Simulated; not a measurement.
# Scatterers in a linear Si chain, part 2 of 6

Which defect blocks the current most, and in which spin?

DFT RPBE, plane waves, PAW; relaxation of a chain's period (the session's first sound run).

So far. Step 2 (The relaxed wire): The cell's length comes to 2.241 Å with no moment.

### 3. The wire at its relaxed period

This step: DFT RPBE, plane waves, PAW; channels and complex bands of a perfect chain.

At the relaxed period the Bloch states of the perfect chain are found at each energy: those that move forward count the open channels, and those that decay describe how a disturbance dies away inside the wire itself. An energy step of 0.035 eV is under the 0.039 eV that the program asks for its thermal average at 300 K.

input.yaml reads:

```yaml
crystal:
  lattice:
    - [7.5, 0.0, 0.0]
    - [0.0, 7.5, 0.0]
    - [0.0, 0.0, 2.241131316]
  atoms:
    - { symbol: Si, position: [0.5, 0.5, 0.0] }
kpoints:
  mp_grid: { grid: [1, 1, 36] }
scf:
  occupations: { method: fermi_dirac, width: 0.05 }
hamiltonian:
  xc: rpbe
output:
  transmission:
    e_range: [-2, 2]
    de: 0.035
    kmesh: [1, 1]
    reduced_basis: true
    leads: [[0, 0]]
```

Run with:

```
$ dft run input.yaml --threads 4 --pin off --max-ram 8192MiB --backend cpu --events-out ev --progress --plain --runs-dir out
```

Numbers of over 12 decimals in the logs are rounded to 6 here.

What it wrote:

```text
[...]
Crystal: 1 atoms, lattice volume = 126.064 Å³
Basis set: ecut = 420 eV, 2463 PW (Γ)
Bands: 6, of which v1, the nominal top of the filled ones, is band 2 counted from 1 (1 counted from 0)
Symmetry: 16 space group operations
[...]
k-points: 19 of 36
[...]
SCF iter   1: F=—  HF=-637.008148 eV  |F-HF|=—  |Δ(HF+E_count)|=         —  Δρ=3.82e-3  dr2=1.75e-2  ethr=1.77e-3  ⟨swp⟩=6.6  Hψ=1275  notcnv=0
[...]
SCF iter   6: F=-637.009172 eV  HF=-637.009172 eV  |F-HF|=1.42e-9  |Δ(HF+E_count)|=   8.31e-8  Δρ=6.56e-7  dr2=7.93e-10  ethr=7.26e-10  ⟨swp⟩=2.4  Hψ=634  notcnv=0
SCF 1 converged in 6 iterations: F = -637.009172 eV  dr2 = 7.93e-10
[...]
transmission: 3 of 18 steps passed
transmission: 6 of 18 steps passed
[...]
transmission: 18 of 18 steps passed
SCF converged after 6 iterations
Free energy (F): -637.009172 eV
[...]
Internal energy: -637.002297 eV  (E = F + TS)
E sigma→0 (E₀):  -637.005734 eV
Entropy (-TS):   -0.006875 eV (-6.875 meV/atom)
Fermi energy:    -3.216942 eV
[...]
--- Band table (eV; the first three rows and the last of 19) ---
[...]
--- Transmission ---
  basis      : 497 plane waves across, 3 finite elements along
  points     : 1, standing for a mesh of 1 x 1
  filling    : by the input's occupations and mesh, since the crystals that have channels conduct as metals do. If one of these is a semiconductor, that mesh has misplaced its level
  energies   : 115 from -2.000000 to 1.990000 eV about the Fermi level, 0.035000 eV apart; the leads are filled to 0.000000 eV, and channels, transmission and decay are at -0.005000 eV
  crystal 0  : Si1, at the sites [0, 0], period 2.2411 Å: whole cells are its period
    offset         : up to 0.0000 Å between an atom of the period and one for which it stands
    filled         : 42.2 meV over the level at which it is neutral
    channels       : 3.000000e0 a spin
    conductance    : 4.1323e14 S/m² at 300 K; may be off by some 0.0 % by where its bands' edges are placed, 0.0 % from the distance to neutral
```

Elapsed: 5.4 s, on 4 threads of Arm Neoverse V2, shared host; peak memory 0.37 GiB; 17 s of CPU time.

In the SCF lines HF is the Harris–Foulkes energy and dr2 the Hartree energy of the density residual, in eV; the loop may stop once dr2 is under the threshold and the program's other checks hold. Hψ counts applications of the Hamiltonian.

Numbers from this step:

```yaml
energy_at_zero_smearing: -637.0057 eV
channels_at_the_energy_nearest_the_fermi_level_one_spin: 3
conductance_of_the_lead_as_this_run_defines_it: 3.000 G₀
band_gap: 0 eV
```

Table of open channels of the lead, one spin by energy, zero at the Fermi level:

energy (eV), open channels of the lead, one spin and a bar:
```
    -2.00       0.00 
    -1.90       0.00 
    -1.79       0.00 
    -1.69       0.00 
    -1.58       0.00 
    -1.48       0.00 
    -1.37       0.00 
    -1.23       3.00 ##############################
    -1.12       3.00 ##############################
    -1.02       3.00 ##############################
    -0.92       3.00 ##############################
    -0.81       3.00 ##############################
    -0.70       3.00 ##############################
    -0.60       3.00 ##############################
    -0.49       3.00 ##############################
    -0.39       3.00 ##############################
    -0.28       3.00 ##############################
    -0.18       3.00 ##############################
    -0.07       3.00 ##############################
    -0.01       3.00 ##############################
     0.07       3.00 ##############################
     0.17       3.00 ##############################
     0.28       3.00 ##############################
     0.38       3.00 ##############################
     0.48       3.00 ##############################
     0.59       3.00 ##############################
     0.69       3.00 ##############################
     0.80       3.00 ##############################
     0.91       3.00 ##############################
     1.01       3.00 ##############################
     1.11       3.00 ##############################
     1.22       3.00 ##############################
     1.36       3.00 ##############################
     1.47       3.00 ##############################
     1.57       3.00 ##############################
     1.68       3.00 ##############################
     1.78       3.00 ##############################
     1.89       3.00 ##############################
     1.99       3.00 ##############################
```

The slowest values at each energy, most degenerate partners merged, listed up to 1.5 1/Å. The Im kz of the slowest decaying states by energy, zero at the Fermi level:

```
energy (eV)  decay 1 (Å⁻¹)  decay 2 (Å⁻¹)  decay 3 (Å⁻¹)  decay 4 (Å⁻¹)
     -2.000          0.109          0.449           1.20           1.35
     -1.790         0.0983          0.376           1.18           1.33
     -1.615         0.0848          0.302           1.16           1.31
     -1.405         0.0586          0.176           1.14           1.29
     -1.195           1.11           1.27           1.38           1.45
     -0.985           1.09           1.25           1.36           1.44
     -0.810           1.06           1.23           1.34           1.42
     -0.600           1.04           1.20           1.32           1.40
     -0.390           1.01           1.18           1.30           1.38
     -0.215          0.988           1.16           1.28           1.36
     -0.005          0.960           1.14           1.26           1.34
      0.205          0.931           1.11           1.24           1.32
      0.415          0.900           1.09           1.22           1.30
      0.590          0.874           1.07           1.20           1.28
      0.800          0.842           1.04           1.17           1.26
      1.010          0.808           1.01           1.15           1.24
      1.185          0.779          0.991           1.13           1.22
      1.395          0.742          0.962           1.10           1.19
      1.605          0.704          0.933           1.08           1.17
      1.815          0.663          0.903           1.05           1.15
```

By hand: the program gives 4.1323 × 10^14 S/m² over the cell's cross-section of 56.25 Å² = 5.625 × 10^-19 m², so one cell conducts 2.324 × 10^-4 S. Divided by G0 = 2e²/h = 7.748 × 10^-5 S this is 3.00 G0, a resistance of 4.30 kΩ.

At the computed energy nearest the Fermi level there are 3 channels a spin, and the thermal average gives 3.00 G₀.

### 4. Relaxation of the scattering region

This step: DFT RPBE, plane waves, PAW; relaxation of a junction in a chain, ends held.

System of this step: linear Si chain, one Si replaced by Ti. The cell holds 15 atoms: 14 Si and 1 Ti. Cell: a = 7.500 Å, b = 7.500 Å, c = 34.499 Å, α = 90.0°, β = 90.0°, γ = 90.0°. Regions: held atoms, 8 atoms (8 Si); free atoms, 7 atoms (6 Si and 1 Ti). Vacuum lies along a and b. The structure's axis is c.

7 atoms at the defect are free to relax, while 8 stay where the perfect chain has them, so that the ends still repeat as a lead.

input.yaml reads:

```yaml
crystal:
  lattice:
    - [7.5, 0.0, 0.0]
    - [0.0, 7.5, 0.0]
    - [0.0, 0.0, 34.4989697394]
  atoms:
    - { symbol: Si, position: [0.5, 0.5, 0.0] }
    - { symbol: Si, position: [0.5, 0.5, 0.064962268] }
    - { symbol: Si, position: [0.5, 0.5, 0.129924536] }
    - { symbol: Si, position: [0.5, 0.5, 0.194886804] }
    - { symbol: Si, position: [0.5, 0.5, 0.259849072] }
    - { symbol: Si, position: [0.5, 0.5, 0.32481134] }
    - { symbol: Si, position: [0.5, 0.5, 0.389773608] }
    - { symbol: Ti, position: [0.5, 0.5, 0.467518866], spin: 2.0 }
    - { symbol: Si, position: [0.5, 0.5, 0.545264124] }
    - { symbol: Si, position: [0.5, 0.5, 0.610226392] }
    - { symbol: Si, position: [0.5, 0.5, 0.67518866] }
    - { symbol: Si, position: [0.5, 0.5, 0.740150928] }
    - { symbol: Si, position: [0.5, 0.5, 0.805113196] }
    - { symbol: Si, position: [0.5, 0.5, 0.870075464] }
    - { symbol: Si, position: [0.5, 0.5, 0.935037732] }
magnetization:
  spin_polarized: true
kpoints:
  mp_grid: { grid: [1, 1, 2] }
scf:
  occupations: { method: fermi_dirac, width: 0.05 }
hamiltonian:
  xc: rpbe
relax:
  constraints: [{ sites: [0, 1, 2, 3, 11, 12, 13, 14] }]
  f_tol: 0.03
  max_steps: 40
```

What it wrote:

```text
[...]
Crystal: 15 atoms, lattice volume = 1940.567 Å³
Basis set: ecut = 420 eV, 37955 PW (Γ), exchange–correlation on 108×108×480 points (8 copies of the dense FFT grid, shifted against one another)
Bands: 50, of which v1, the nominal top of the filled ones, is band 34 counted from 1 (33 counted from 0)
Symmetry: 16 space group operations
[...]
k-points: 2
[...]
Starting moments: Σ|m| = 2 μB on 1 of 15 sites
[...]
SCF iter   1: F=—  HF=-11422.125692 eV  |F-HF|=—  |Δ(HF+E_count)|=         —  Δρ=8.84e-3 (↑8.84e-3 ↓7.12e-3)  dr2=2.24e1  dr2_m=1.39e-1  M=1.681 μB ∫|m|=2.233 μB  β_m=0.30  ethr=3.10e-3  ⟨swp⟩=8.5  Hψ=978  notcnv=0
[...]
spin=Collinear: Resta preconditioning applied to the charge; magnetization (m = ρ↑ − ρ↓) channel mixes plain (no charge-response kernel on spin).
SCF iter   2: F=—  HF=-11432.078524 eV  |F-HF|=—  |Δ(HF+E_count)|=    9.95e0  Δρ=1.80e-2 (↑1.80e-2 ↓1.51e-2)  dr2=7.40e2  dr2_m=2.43e-1  M=2.103 μB ∫|m|=2.955 μB  β_m=0.07  ethr=3.10e-3  ⟨swp⟩=7.5  Hψ=669  notcnv=0  defer=9  recentre
[...]
SCF iter  28: F=-11419.739212 eV  HF=-11419.739214 eV  |F-HF|=2.32e-6  |Δ(HF+E_count)|=   1.86e-6  Δρ=9.36e-6 (↑9.36e-6 ↓6.85e-6)  dr2=5.11e-6  dr2_m=9.23e-7  M=3.157 μB ∫|m|=6.001 μB  ethr=3.31e-8  ⟨swp⟩=3.0  Hψ=704  notcnv=0
SCF 1 converged in 28 iterations: F = -11419.739212 eV  dr2 = 5.11e-6
[...]
relax step   1: F+E_penalty+E_count = -11419.73921195 eV  Δ(F+E_penalty+E_count) = +0.000e0 eV  max|allowed force component| = 7.860e-1 eV/Å  Δτ_max = 0.0000 Å  (28 SCF iters, dr2 threshold 2.25e-5 eV, accepted)
[...]
Starting moments: Σ|m| = 2 μB on 1 of 15 sites; this step starts from the density that it was given
[...]
SCF iter   8: F=-11419.791398 eV  HF=-11419.791398 eV  |F-HF|=1.20e-7  |Δ(HF+E_count)|=   2.07e-5  Δρ=1.32e-5 (↑1.32e-5 ↓9.64e-6)  dr2=7.19e-6  dr2_m=1.71e-6  M=2.907 μB ∫|m|=5.667 μB  ethr=4.12e-8  ⟨swp⟩=2.2  Hψ=706  notcnv=0
SCF 2 converged in 8 iterations: F = -11419.791398 eV  dr2 = 7.19e-6
relax step   2: F+E_penalty+E_count = -11419.79139766 eV  Δ(F+E_penalty+E_count) = -5.219e-2 eV  max|allowed force component| = 4.301e-1 eV/Å  Δτ_max = 0.0476 Å  (8 SCF iters, dr2 threshold 3.86e-5 eV, accepted)
[...]
SCF iter  10: F=-11419.825486 eV  HF=-11419.825489 eV  |F-HF|=2.94e-6  |Δ(HF+E_count)|=   1.35e-5  Δρ=6.90e-6 (↑6.01e-6 ↓6.90e-6)  dr2=4.85e-6  dr2_m=3.97e-7  M=2.102 μB ∫|m|=5.306 μB  ethr=1.70e-8  ⟨swp⟩=5.0  Hψ=636  notcnv=0
SCF 3 converged in 10 iterations: F = -11419.825486 eV  dr2 = 4.85e-6
relax step   3: F+E_penalty+E_count = -11419.82548636 eV  Δ(F+E_penalty+E_count) = -3.409e-2 eV  max|allowed force component| = 3.752e-1 eV/Å  Δτ_max = 0.1737 Å  (10 SCF iters, dr2 threshold 1.16e-5 eV, accepted)
[...]
relax step   4: F+E_penalty+E_count = -11419.84577629 eV  Δ(F+E_penalty+E_count) = -2.029e-2 eV  max|allowed force component| = 7.344e-2 eV/Å  Δτ_max = 0.0740 Å  (10 SCF iters, dr2 threshold 4.22e-5 eV, accepted)
SCF iter   1: F=—  HF=-11419.847396 eV  |F-HF|=—  |Δ(HF+E_count)|=         —  Δρ=2.41e-4 (↑2.34e-4 ↓2.41e-4)  dr2=9.28e-3  dr2_m=2.43e-4  M=2.249 μB ∫|m|=5.359 μB  β_m=0.65  ethr=3.98e-4  ⟨swp⟩=2.0  Hψ=304  notcnv=0  defer=9
[...]
SCF iter  17: F=-11419.847832 eV  HF=-11419.847832 eV  |F-HF|=3.01e-8  |Δ(HF+E_count)|=   2.58e-8  Δρ=4.94e-7 (↑4.94e-7 ↓2.83e-7)  dr2=3.50e-8  dr2_m=1.82e-9  M=2.207 μB ∫|m|=5.350 μB  ethr=7.62e-11  ⟨swp⟩=2.5  Hψ=657  notcnv=0
SCF 5 converged in 17 iterations: F = -11419.847832 eV  dr2 = 3.50e-8
relax step   5: F+E_penalty+E_count = -11419.84783233 eV  Δ(F+E_penalty+E_count) = -2.056e-3 eV  max|allowed force component| = 2.433e-2 eV/Å  Δτ_max = 0.0165 Å  (17 SCF iters, accepted)
SCF converged after 17 iterations
Magnetization: 2.2070 μB (35.1035 up, 32.8965 down)
Absolute magnetization: 5.3539 μB (∫|ρ↑−ρ↓|, with the PAW one-centre terms)
[...]
Per-site moments (μB) at R_I (Å): [(0.014803, 0.924467), (-0.054937, 0.924467), (0.075316, 0.924467), (-0.081049, 0.924467), (0.082758, 0.946142), (-0.00329761, 0.902320), (-0.036591, 0.902320), (1.617884, 1.060935), (-0.036591, 0.902320), (-0.00329761, 0.902320), (0.082758, 0.946142), (-0.081049, 0.924467), (0.075316, 0.924467), (-0.054937, 0.924467), (0.014803, 0.924467)]
Free energy (F): -11419.847832 eV
[...]
Internal energy: -11419.754861 eV  (E = F + TS)
E sigma→0 (E₀):  -11419.801347 eV
Entropy (-TS):   -0.092971 eV (-6.198 meV/atom)
Fermi energy:    -2.993979 eV
[...]
--- Forces (eV/Å), atoms counted from 1 ---
  atom   1  Si    -0.00000000     0.00000000    -0.00736320
  atom   2  Si    -0.00000000     0.00000000    -0.49813571
  atom   3  Si     0.00000000     0.00000000    -0.15602971
  atom   4  Si     0.00000000     0.00000000     0.91344128
  atom   5  Si     0.00000000     0.00000000     0.02433177
  atom   6  Si     0.00000000    -0.00000000    -0.01968327
  atom   7  Si     0.00000000     0.00000000     0.01998601
  atom   8  Ti     0.00000000     0.00000000     0.00000000
  atom   9  Si    -0.00000000     0.00000000    -0.01998601
  atom  10  Si     0.00000000    -0.00000000     0.01968327
  atom  11  Si     0.00000000     0.00000000    -0.02433177
  atom  12  Si     0.00000000     0.00000000    -0.91344128
  atom  13  Si     0.00000000    -0.00000000     0.15602971
  atom  14  Si    -0.00000000     0.00000000     0.49813571
  atom  15  Si    -0.00000000    -0.00000000     0.00736320
  max |Σ_I F_I| component: 2.78e-17 eV/Å
--- Relaxed structure (5 steps of the walk, 5 accepted, 0 SCFs on fresh bases) ---
  F+E_penalty+E_count = -11419.84783233 eV   max|allowed force component| = 2.433e-2 eV/Å
  atoms:
    - { symbol: Si, position: [0.5, 0.5, 0.0] }
    - { symbol: Si, position: [0.5, 0.5, 0.064962268] }
    - { symbol: Si, position: [0.5, 0.5, 0.129924536] }
    - { symbol: Si, position: [0.5, 0.5, 0.194887] }
    - { symbol: Si, position: [0.5, 0.5, 0.263076] }
    - { symbol: Si, position: [0.5, 0.5, 0.329561] }
    - { symbol: Si, position: [0.5, 0.5, 0.392967] }
    - { symbol: Ti, position: [0.5, 0.5, 0.467518866] }
    - { symbol: Si, position: [0.5, 0.5, 0.542071] }
    - { symbol: Si, position: [0.5, 0.5, 0.605477] }
    - { symbol: Si, position: [0.5, 0.5, 0.671962] }
    - { symbol: Si, position: [0.5, 0.5, 0.740150928] }
    - { symbol: Si, position: [0.5, 0.5, 0.805113196] }
    - { symbol: Si, position: [0.5, 0.5, 0.870075464] }
    - { symbol: Si, position: [0.5, 0.5, 0.935037732] }
```

The job ended after 61 s (4 threads; peak memory 2.6 GiB; 3.8 min of CPU time).

Step by step:

```
step  energy less that of the first step (eV)  largest force component (eV/Å)
   1                                   0.0000                          0.7860
   2                                  -0.0522                          0.4301
   3                                  -0.0863                          0.3752
   4                                  -0.1066                          0.0734
   5                                  -0.1086                          0.0243
```

Forces are held to the 16 operations that the run works with; a distortion that breaks them can't arise in this run.

The atoms that moved most (Å):

```
atom     dx     dy      dz  length
 Si6  0.000  0.000   0.164   0.164
Si10  0.000  0.000  -0.164   0.164
Si11  0.000  0.000  -0.111   0.111
 Si5  0.000  0.000   0.111   0.111
 Si7  0.000  0.000   0.110   0.110
 Si9  0.000  0.000  -0.110   0.110
```

This step gave:

* energy at zero smearing: -11419.8013 eV
* total moment: 2.207 μB
* absolute moment: 5.354 μB

Site moment by atom:

```
atom  site moment (μB)
 Si1              0.01
 Si2             -0.05
 Si3              0.08
 Si4             -0.08
 Si5              0.08
 Si6              0.00
 Si7             -0.04
 Ti8              1.62
 Si9             -0.04
Si10              0.00
Si11              0.08
Si12             -0.08
Si13              0.08
Si14             -0.05
Si15              0.01
```

The largest force component on a free atom ends at 0.024 eV/Å, under the limit of 0.03. Ti ends nearest to Si at 2.57 Å and Si at 2.57 Å; its sphere holds +1.62 μB.

[end of part 2 of 6]

[Logs are printed without paths, hosts, clocks, repeated set-up lines and the standing remarks that a program may print on its own settings, such as how far it seeks lower states.]

[Hosts, paths, dates, database ids (printed as entryN), source tags and the programs' standing remarks are cut or masked in the printed files.]
